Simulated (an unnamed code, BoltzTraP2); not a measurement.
## LiTe2Rh (invented, alpha-NaFeO2 type): band edges, effective masses and transport

Wanted: the gap, valleys, effective masses and constant-relaxation-time transport of LiTe2Rh (invented, alpha-NaFeO2 type).

Method: DFT PBE, scalar-relativistic, plane waves, PAW, in the unnamed code.

### 1. Set-up

The structure is trigonal, space group R-3m (No. 166). The conventional cell has a = 4.137 Å, b = 4.137 Å, c = 20.265 Å, α = 90.00°, β = 90.00°, γ = 120.00°. Nearest to Li lie 6 Te at 2.92 Å. Nearest to Rh lie 6 Te at 2.92 Å. Nearest to Te lie 3 Rh at 2.92 Å and 3 Li at 2.92 Å. Farther neighbours and most contacts between anions are not listed.

### 2. A first look on a coarse mesh

A coarse mesh with broad smearing shows cheaply whether there is a gap and how far the cell is from rest. The later settings follow from it.

input.yaml

```yaml
crystal:
  lattice:
    - [2.068287, 1.194126, 6.754998]
    - [-2.068287, 1.194126, 6.754998]
    - [0.0, -2.388252, 6.754998]
  atoms:
    - { symbol: Li, position: [1.0, 0.0, 0.0] }
    - { symbol: Rh, position: [0.5, 0.5, 0.5] }
    - { symbol: Te, position: [0.25, 0.25, 0.25] }
    - { symbol: Te, position: [0.75, 0.75, 0.75] }
kpoints:
  mp_grid: { grid: [6, 6, 6] }
hamiltonian:
  xc: pbe
scf:
  occupations: { method: gaussian, width: 0.1 }
output:
  forces: true
  stress: true
  eigenvalues: true
```

On the command line:

```
$ dft run input.yaml --threads 2 --pin off --max-ram 5120MiB --backend cpu --events-out ev --progress --plain --runs-dir out
```

Numbers of over 12 decimals in the logs are rounded to 6 here.

The program printed:

```text
basis.fft_grid_basis auto: the FFT boxes are laid along the combinations [[1, 0, -1], [0, 1, -1], [0, 0, 1]] of the cell's own vectors, 4.137, 4.137 and 7.165 Å long. The dense box has 30×30×48 points. Along the cell's own vectors, as sized, it would have 48×48×48, 2.56 times as many. Of the 12 symmetry operations that the crystal satisfies within crystal.symmetry.tolerance (time reversal apart; of a slab, those that [...]
Engine: dft, x86_64-unknown-linux-gnu
Pseudopotentials: kind: paw
Pseudopotential: Li, paw, valence charge 3, recommended cutoff 420 eV (normal), Li.paw
Pseudopotential: Rh, paw, valence charge 17, recommended cutoff 420 eV (normal), Rh.paw
Pseudopotential: Te, paw, valence charge 16, recommended cutoff 420 eV (normal), Te.paw
Functional definition: PBE
  parameter kappa = 0.804
  parameter beta = 0.066725
  exchange = pbe_x(kappa = kappa, mu = beta*pi^2/3)
  correlation = pbe_c(beta = beta)
Crystal: 4 atoms, lattice volume = 100.101 Å³
Basis set: ecut = 420 eV, 1919 PW (Γ), FFT grids on a1−a3, a2−a3, a3, exchange–correlation on 60×60×96 points (8 copies of the dense FFT grid, shifted against one another)
Bands: 32, of which v1, the nominal top of the filled ones, is band 26 counted from 1 (25 counted from 0)
Symmetry: 12 space group operations
Space group: R-3m (ITA 166), of the structure as read, at distance tolerance 4.6e-5 Å
k-points: 32 of 216
Non-local potential: Li, projectors of the file, l = 0: 3, l = 1: 2, l = 2: 1
Non-local potential: Rh, projectors of the file, l = 0: 3, l = 1: 2, l = 2: 2, l = 3: 1
Non-local potential: Te, projectors of the file, l = 0: 2, l = 1: 2, l = 2: 2, l = 3: 2
PAW form: soft (Blöchl's): semilocal exchange-correlation on the pseudo side does not see the compensation charge
PAW one-centre angular grid: Li, 110 points (default); XC on 64 Gauss nodes
PAW one-centre angular grid: Rh, 590 points (default); XC on 64 Gauss nodes
PAW one-centre angular grid: Te, 590 points (default); XC on 64 Gauss nodes
Initial density: superposition of atomic densities (neutral atoms: chi_scale 0, normalization atom), corrected by the library's trained network
Initial wavefunctions: pseudopotential atomic-orbital guess
Functional: x = pbe(κ = 0.804, μ = 0.219515), c = pbe(β = 0.066725)
SCF iter   1: F=—  HF=-20568.636496 eV  |F-HF|=—  |Δ(HF+E_count)|=         —  Δρ=7.08e-3  dr2=1.48e-2  ethr=1.77e-3  ⟨swp⟩=6.3  Hψ=4310  notcnv=0
preconditioner: auto → Kerker (q_TF=auto, 2.446 Å⁻¹)  [metal: Δε(μ)=0.005 eV  Ē_g=7.382 eV  σ=0.100 eV  W_gap=0.03  n_scr=28 (ndim 8)  ℏωp=17.4 eV  f_vac=0.000  D(μ)=1.99/eV (n_scr^D=16)]
SCF iter   2: F=—  HF=-20568.636067 eV  |F-HF|=—  |Δ(HF+E_count)|=   4.29e-4  Δρ=3.43e-3  dr2=4.52e-3  ethr=2.85e-5  ⟨swp⟩=2.0  Hψ=1409  notcnv=0
SCF iter   3: F=—  HF=-20568.635880 eV  |F-HF|=—  |Δ(HF+E_count)|=   1.87e-4  Δρ=3.00e-4  dr2=1.57e-4  ethr=8.69e-6  ⟨swp⟩=1.1  Hψ=980  notcnv=0
SCF iter   4: F=—  HF=-20568.635885 eV  |F-HF|=—  |Δ(HF+E_count)|=   5.61e-6  Δρ=1.19e-4  dr2=1.80e-5  ethr=3.02e-7  ⟨swp⟩=2.2  Hψ=1422  notcnv=0
SCF iter   5: F=—  HF=-20568.635880 eV  |F-HF|=—  |Δ(HF+E_count)|=   5.02e-6  Δρ=4.72e-5  dr2=2.76e-6  ethr=3.46e-8  ⟨swp⟩=2.2  Hψ=1652  notcnv=0
SCF iter   6: F=—  HF=-20568.635880 eV  |F-HF|=—  |Δ(HF+E_count)|=   3.05e-7  Δρ=1.51e-5  dr2=3.44e-7  ethr=5.31e-9  ⟨swp⟩=2.3  Hψ=1201  notcnv=0
SCF iter   7: F=-20568.635880 eV  HF=-20568.635880 eV  |F-HF|=3.92e-9  |Δ(HF+E_count)|=   4.14e-8  Δρ=5.47e-6  dr2=4.40e-8  ethr=1.92e-10  ⟨swp⟩=9.2  Hψ=4247  notcnv=0
SCF 1 converged in 7 iterations: F = -20568.635880 eV  dr2 = 4.40e-8
  greatest PAW one-centre occupation: 1.000 electrons in one spin orbital (limit 2), on the Rh atom at site 1 (counted from 0), in its partial waves of l = 0
SCF converged after 7 iterations
Free energy (F): -20568.635880 eV
Harris-Foulkes:  -20568.635880 eV  (|F-HF|=3.92e-9)
Internal energy: -20568.625813 eV  (E = F + TS)
E sigma→0 (E₀):  -20568.630847 eV
Entropy (-TS):   -0.010068 eV (-2.517 meV/atom)
Fermi energy:    8.772538 eV
--- Per-component energies (eV) ---
  E_band       = -879.952720
  E_kinetic    = 950.668642
  E_local      = -5457.188993  (includes V_loc(G=0)·N_el)
  E_nonlocal   = -295.712865
  E_hartree    = 2732.811123
  E_xc         = -477.244590
  E_vxc        = -495.325867  (∫ρ·V_xc dr)
  E_paw        = -12935.176995  (= ΣΔE_a)
  E_vpaw       = -1048.020538  (= ΣTr[D̂ρ^β])
  E_aug_tail   = 0.000516  (compensation charges beyond the density's cutoff)
  E_ewald      = -5086.782651
  E_smearing   = -0.010068  (= −TS)
  E_closure    = 0.000000  (closes the sum)
  Σ components = -20568.635880   (vs F -20568.635880, Δ=0.00e0)
--- Forces (eV/Å), atoms counted from 1 ---
  atom   1  Li     0.00000000    -0.00000000     0.00000000
  atom   2  Rh     0.00000000     0.00000000     0.00000000
  atom   3  Te     0.00000000     0.00000000    -1.95076131
  atom   4  Te     0.00000000     0.00000000     1.95076131
  max |Σ_I F_I| component: 6.66e-16 eV/Å
--- Stress (GPa, compression-positive) ---
       -7.253820       0.000000       0.000000
        0.000000      -7.253820       0.000000
        0.000000       0.000000     -10.027607
  P = ⅓ Tr σ = -8.1784 GPa (-81.784 kbar)
--- Band table (eV; the first three rows and the last of 32) ---
  k-point 0: bands = [... 22 lower, 7.6065, 8.7725, 8.7725, 8.7779, 10.0740, 10.0740, 12.4707, 12.5373, ... 2 higher]
  k-point 1: bands = [... 22 lower, 7.5077, 8.0792, 8.3110, 8.7726, 9.5688, 9.6908, 12.9242, 13.6901, ... 2 higher]
  k-point 2: bands = [... 22 lower, 7.2614, 7.4135, 8.1795, 8.3663, 9.3511, 9.5316, 12.4301, 13.5507, ... 2 higher]
  k-point 31: bands = [... 22 lower, 7.3821, 7.9089, 8.5698, 8.5698, 10.1810, 10.1810, 13.2901, 13.3830, ... 2 higher]
```

Elapsed: 1.4 s, on 2 threads of Intel Xeon 6975P-C (Granite Rapids), shared host; peak memory 0.48 GiB; 2.6 s of CPU time.

Numbers from this step:

```yaml
free_energy: -20568.6359 eV
energy_at_zero_smearing: -20568.6308 eV
smearing_term_ts: 0.01007 eV
pressure: -8.178 GPa
energy_per_atom: -5142.1577 eV
volume_per_atom: 25.03 Å³
gap_on_the_ground_state_mesh: 0 eV
```

Force by atom:

```csv
atom,x (eV/Å),y (eV/Å),z (eV/Å),size
Li1,0.00,0.00,0.00,0.00
Rh2,0.00,0.00,0.00,0.00
Te3,0.00,0.00,-1.95,1.95
Te4,0.00,0.00,1.95,1.95
```

The cell starts stretched (-8.2 GPa), and the mesh shows no gap.

### 3. Rough relaxation

The start is far from rest, so a rough relaxation on the coarse mesh comes first.

Edit input.yaml of step 2 so:

```diff
@@ -20 +20,6 @@
   eigenvalues: true
+relax:
+  adjacent_minimum: "off"
+  f_tol: 0.05
+  max_steps: 80
+  cell: { stress_tol: 0.5 }
```

The program printed:

```text
[...]
Crystal: 4 atoms, lattice volume = 100.101 Å³
Basis set: ecut = 420 eV, 1919 PW (Γ), FFT grids on a1−a3, a2−a3, a3, exchange–correlation on 60×60×96 points (8 copies of the dense FFT grid, shifted against one another)
Bands: 32, of which v1, the nominal top of the filled ones, is band 26 counted from 1 (25 counted from 0)
Symmetry: 12 space group operations
[...]
k-points: 32 of 216
[...]
SCF iter   1: F=—  HF=-20568.636496 eV  |F-HF|=—  |Δ(HF+E_count)|=         —  Δρ=7.08e-3  dr2=1.48e-2  ethr=1.77e-3  ⟨swp⟩=6.3  Hψ=4310  notcnv=0
[...]
SCF iter   7: F=-20568.635880 eV  HF=-20568.635880 eV  |F-HF|=3.92e-9  |Δ(HF+E_count)|=   4.15e-8  Δρ=5.47e-6  dr2=4.40e-8  ethr=1.92e-10  ⟨swp⟩=9.2  Hψ=4247  notcnv=0
SCF 1 converged in 7 iterations: F = -20568.635880 eV  dr2 = 4.40e-8
[...]
relax step   1: F+E_penalty+E_count = -20568.63588045 eV  Δ(F+E_penalty+E_count) = +0.000e0 eV  max|allowed force component| = 1.951e0 eV/Å  Δτ_max = 0.0000 Å  P = -8.178 GPa  Ω = 100.101 Å³  (7 SCF iters, dr2 threshold 1.00e-7 eV, accepted)
Crystal: 4 atoms, lattice volume = 93.675 Å³
Basis set: ecut = 420 eV, 1833 PW (Γ), FFT grids on a1−a3, a2−a3, a3, exchange–correlation on 60×60×96 points (8 copies of the dense FFT grid, shifted against one another)
[...]
iter 1 solved again at ethr=1.27e-4 eV; its pass at ethr=3.10e-3 eV (dr2=6.62e-2 eV) is discarded
[...]
SCF iter   7: F=-20569.458985 eV  HF=-20569.458985 eV  |F-HF|=5.34e-9  |Δ(HF+E_count)|=   5.10e-8  Δρ=6.48e-6  dr2=4.12e-8  ethr=7.69e-10  ⟨swp⟩=7.1  Hψ=4170  notcnv=0
SCF 2 converged in 7 iterations: F = -20569.458985 eV  dr2 = 4.12e-8
relax step   2: F+E_penalty+E_count = -20569.45898546 eV  Δ(F+E_penalty+E_count) = -8.231e-1 eV  max|allowed force component| = 8.235e-1 eV/Å  Δτ_max = 0.1964 Å  P = -2.975 GPa  Ω = 93.675 Å³  energy of the carried Pulay correction = +1.299e-3 eV  (7 SCF iters, dr2 threshold 4.00e-7 eV, accepted)
Crystal: 4 atoms, lattice volume = 91.833 Å³
Basis set: ecut = 420 eV, 1787 PW (Γ), FFT grids on a1−a3, a2−a3, a3, exchange–correlation on 60×60×96 points (8 copies of the dense FFT grid, shifted against one another)
[...]
SCF iter   7: F=-20569.493425 eV  HF=-20569.493425 eV  |F-HF|=6.64e-8  |Δ(HF+E_count)|=   8.32e-7  Δρ=1.24e-5  dr2=1.52e-7  ethr=7.69e-10  ⟨swp⟩=7.5  Hψ=4463  notcnv=0
SCF 3 converged in 7 iterations: F = -20569.493425 eV  dr2 = 1.52e-7
relax step   3: F+E_penalty+E_count = -20569.49342501 eV  Δ(F+E_penalty+E_count) = -3.444e-2 eV  max|allowed force component| = 7.269e-1 eV/Å  Δτ_max = 0.1673 Å  P = +3.205 GPa  Ω = 91.833 Å³  energy of the carried Pulay correction = +1.687e-3 eV  (7 SCF iters, dr2 threshold 4.00e-7 eV, accepted)
[...]
relax step   4: F+E_penalty+E_count = -20569.54964663 eV  Δ(F+E_penalty+E_count) = -5.622e-2 eV  max|allowed force component| = 5.130e-2 eV/Å  Δτ_max = 0.0697 Å  P = -0.120 GPa  Ω = 93.114 Å³  energy of the carried Pulay correction = +1.416e-3 eV  (6 SCF iters, dr2 threshold 4.00e-7 eV, accepted)
[...]
relax step   5: F+E_penalty+E_count = -20569.54997725 eV  Δ(F+E_penalty+E_count) = -3.306e-4 eV  max|allowed force component| = 1.723e-3 eV/Å  Δτ_max = 0.0061 Å  P = -0.026 GPa  Ω = 93.180 Å³  energy of the carried Pulay correction = +1.403e-3 eV  (6 SCF iters, dr2 threshold 1.64e-7 eV, accepted)
Basis set: ecut = 420 eV, 1841 PW (Γ), FFT grids on a1−a3, a2−a3, a3, exchange–correlation on 54×54×96 points (8 copies of the dense FFT grid, shifted against one another)
[...]
SCF iter   6: F=-20569.548399 eV  HF=-20569.548399 eV  |F-HF|=0.00e0  |Δ(HF+E_count)|=  3.64e-12  Δρ=3.81e-8  dr2=1.21e-12  ethr=1.00e-12  ⟨swp⟩=2.5  Hψ=3260  notcnv=0
SCF 6 converged in 6 iterations: F = -20569.548399 eV  dr2 = 1.21e-12
relax step   6: F+E_penalty+E_count = -20569.54839912 eV  Δ(F+E_penalty+E_count) = +1.578e-3 eV  max|allowed force component| = 1.683e-3 eV/Å  Δτ_max = 0.0000 Å  P = -0.021 GPa  Ω = 93.180 Å³  stress off target by 2.68e-2 GPa  SCF on the basis re-selected at this cell (its energy is not comparable with the rows above)  (6 SCF iters)
basis re-selected at this cell: Δ(F+E_penalty+E_count) = +1.578e-3 eV, ΔP = +0.005 GPa vs the last step (what re-selecting the basis moved, of the pressure what is left beyond the Pulay correction that the steps carried, after the strain that the cell walked since its last selection, with what the two solves' SCF thresholds leave and, on support functions, any second-order correction that the steps lacked; it is no measure of the basis error at this ecutwfc). The dense FFT grid was sized anew with the basis: this SCF ran on 27×27×48 points, the steps before it on 30×30×48, so part of this shift can come from that change (see relax.cell in the input reference). [rest of the remark cut]
SCF converged after 6 iterations
Free energy (F): -20569.548399 eV
[...]
Internal energy: -20569.548249 eV  (E = F + TS)
E sigma→0 (E₀):  -20569.548324 eV
Entropy (-TS):   -0.000150 eV (-0.038 meV/atom)
Fermi energy:    10.281098 eV
[...]
--- Forces (eV/Å), atoms counted from 1 ---
  atom   1  Li    -0.00000000    -0.00000000    -0.00000000
  atom   2  Rh    -0.00000000     0.00000000    -0.00000000
  atom   3  Te     0.00000000     0.00000000    -0.00168269
  atom   4  Te    -0.00000000    -0.00000000     0.00168269
  max |Σ_I F_I| component: 5.78e-19 eV/Å
--- Stress (GPa, compression-positive) ---
       -0.018553      -0.000000       0.000000
       -0.000000      -0.018553       0.000000
        0.000000       0.000000      -0.026820
  P = ⅓ Tr σ = -0.0213 GPa (-0.213 kbar)
--- Band table (eV; the first three rows and the last of 32) ---
  k-point 0: bands = [... 22 lower, 8.8667, 9.9721, 10.0534, 10.0534, 12.2317, 12.2317, 14.0050, 14.0687, ... 2 higher]
  k-point 1: bands = [... 22 lower, 8.6238, 9.3798, 9.9423, 10.0717, 10.9067, 11.7515, 14.3430, 15.0465, ... 2 higher]
  k-point 2: bands = [... 22 lower, 8.1275, 8.5675, 9.1933, 9.1988, 11.0123, 11.4882, 13.7072, 15.0316, ... 2 higher]
  k-point 31: bands = [... 22 lower, 8.0184, 9.3273, 9.9591, 9.9591, 12.2413, 12.2413, 14.1954, 14.9838, ... 2 higher]
--- Relaxed structure (5 steps of the walk, 5 accepted, 1 SCFs on fresh bases) ---
  F+E_penalty+E_count = -20569.54839912 eV   max|allowed force component| = 1.683e-3 eV/Å   (the final SCF, on the basis selected at the relaxed cell)
  cell:  # Å, volume = 93.1798 Å³
    - [2.017103, 1.164575, 6.611119]
    - [-2.017103, 1.164575, 6.611119]
    - [0, -2.329150, 6.611119]
  atoms:
    - { symbol: Li, position: [1.0, 0.0, 5.551115123125783e-17] }
    - { symbol: Rh, position: [0.5, 0.5, 0.5] }
    - { symbol: Te, position: [0.235192, 0.235192, 0.235192] }
    - { symbol: Te, position: [0.764808, 0.764808, 0.764808] }
```

Wall time 9.1 s (2 threads); peak memory 0.49 GiB.

Step by step:

```csv
step,energy less that of the first step (eV),largest force component (eV/Å),pressure (GPa),volume (Å³)
1,0.0000,1.9508,-8.18,100.10
2,-0.8231,0.8235,-2.97,93.68
3,-0.8575,0.7269,3.21,91.83
4,-0.9138,0.0513,-0.12,93.11
5,-0.9141,0.0017,-0.03,93.18
6*,-0.9125,0.0017,-0.02,93.18
```

Relaxation steps marked * repeat the geometry before them on a plane-wave basis chosen anew for their cell, so energy and pressure can jump there.

The run keeps the 12 symmetry operations that it works with, so distortions that break them were not tested.

```csv
"conventional cell, symmetrised",before,after,change
a (Å),4.137,4.034,-2.5 %
b (Å),4.137,4.034,-2.5 %
c (Å),20.265,19.833,-2.1 %
volume (Å³/atom),25.03,23.29,-6.9 %
```

The atoms that moved most (Å, as changes of fractional coordinates times the final cell):

```csv
atom,dx,dy,dz,length
Te3,0.000,0.000,-0.294,0.294
Te4,0.000,0.000,0.294,0.294
```

The relaxed structure:

```cif
data_structure
_symmetry_space_group_name_H-M 'P 1'
_symmetry_Int_Tables_number 1
_cell_length_a 7.0094
_cell_length_b 7.0094
_cell_length_c 7.0094
_cell_angle_alpha 33.449
_cell_angle_beta 33.449
_cell_angle_gamma 33.449
_cell_volume 93.18
loop_
_atom_site_label
_atom_site_type_symbol
_atom_site_fract_x
_atom_site_fract_y
_atom_site_fract_z
_atom_site_occupancy
Li1 Li 0.00000 0.00000 0.00000 1
Rh2 Rh 0.50000 0.50000 0.50000 1
Te3 Te 0.23519 0.23519 0.23519 1
Te4 Te 0.76481 0.76481 0.76481 1
```

This step gave:

| Item | Value |
| --- | --- |
| free energy | -20569.5484 eV |
| energy at zero smearing | -20569.5483 eV |
| pressure | -0.02131 GPa |
| energy per atom | -5142.3871 eV |
| volume per atom | 23.29 Å³ |
| VBM k | 0, 0.1667, 0.1667 |
| CBM k | 0, 0.1667, -0.3333 |
| gap on the ground-state mesh | 0.3799 eV |
| direct gap on the ground-state mesh | 0.7737 eV |

The relaxation ends with a largest force component of 0.0017 eV/Å and a pressure of -0.02 GPa.

### 4. Relaxation

Gaps and masses hang on the geometry, which is therefore relaxed at this level first.

input.yaml

```yaml
crystal:
  lattice:
    - [2.0171027116, 1.1645747935, 6.6111194676]
    - [-2.0171027116, 1.1645747935, 6.6111194676]
    - [0.0, -2.3291495871, 6.6111194676]
  atoms:
    - { symbol: Li, position: [1.0, 0.0, 0.0] }
    - { symbol: Rh, position: [0.5, 0.5, 0.5] }
    - { symbol: Te, position: [0.2351923323, 0.2351923323, 0.2351923323] }
    - { symbol: Te, position: [0.7648076677, 0.7648076677, 0.7648076677] }
kpoints:
  mp_grid: { grid: [12, 12, 12] }
hamiltonian:
  xc: pbe
scf:
  occupations: { method: gaussian, width: 0.02 }
output:
  forces: true
  stress: true
  eigenvalues: true
relax:
  adjacent_minimum: "off"
  f_tol: 0.005
  max_steps: 80
  cell: { stress_tol: 0.05 }
```

The program printed:

```text
[...]
Crystal: 4 atoms, lattice volume = 93.180 Å³
Basis set: ecut = 420 eV, 1841 PW (Γ), FFT grids on a1−a3, a2−a3, a3, exchange–correlation on 54×54×96 points (8 copies of the dense FFT grid, shifted against one another)
Bands: 32, of which v1, the nominal top of the filled ones, is band 26 counted from 1 (25 counted from 0)
Symmetry: 12 space group operations
[...]
--- Relaxed structure (3 steps of the walk, 3 accepted, 1 SCFs on fresh bases) ---
[...]
cell:  # Å, volume = 93.0513 Å³
    - [2.015767, 1.163804, 6.610751]
    - [-2.015767, 1.163804, 6.610751]
    - [0, -2.327608, 6.610751]
  atoms:
    - { symbol: Li, position: [1.0, 5.551115123125783e-17, 0.0] }
    - { symbol: Rh, position: [0.5, 0.5, 0.5] }
    - { symbol: Te, position: [0.235244, 0.235244, 0.235244] }
    - { symbol: Te, position: [0.764756, 0.764756, 0.764756] }
[key lines of the parts left out:]
SCF converged after 7 iterations
Free energy (F): -20569.560579 eV
Fermi energy:    10.215023 eV
P = ⅓ Tr σ = -0.0033 GPa (-0.033 kbar)
```

The job ended after 30 s (2 threads; peak memory 0.76 GiB).

Little changed from the start: no atom moved by 0.005 Å and no cell edge by 0.1 %.

This step gave:

* free energy: -20569.5606 eV
* pressure: -0.003271 GPa
* energy per atom: -5142.3901 eV
* volume per atom: 23.26 Å³
* VBM k: 0, 0.08333, -0.08333
* CBM k: 0, 0.25, -0.25
* gap on the ground-state mesh: 0.05109 eV
* direct gap on the ground-state mesh: 0.6531 eV

(Continued in part 2 of 3.)

[Launcher and loader lines and one remark on files are left out of these logs.]

[Logs are printed without paths, hosts, clocks, repeated set-up lines and the standing remarks that a program may print on its own settings, such as how far it seeks lower states.]

[Hosts, paths, dates, database ids (printed as entryN), source tags and the programs' standing remarks are cut or masked in the printed files.]
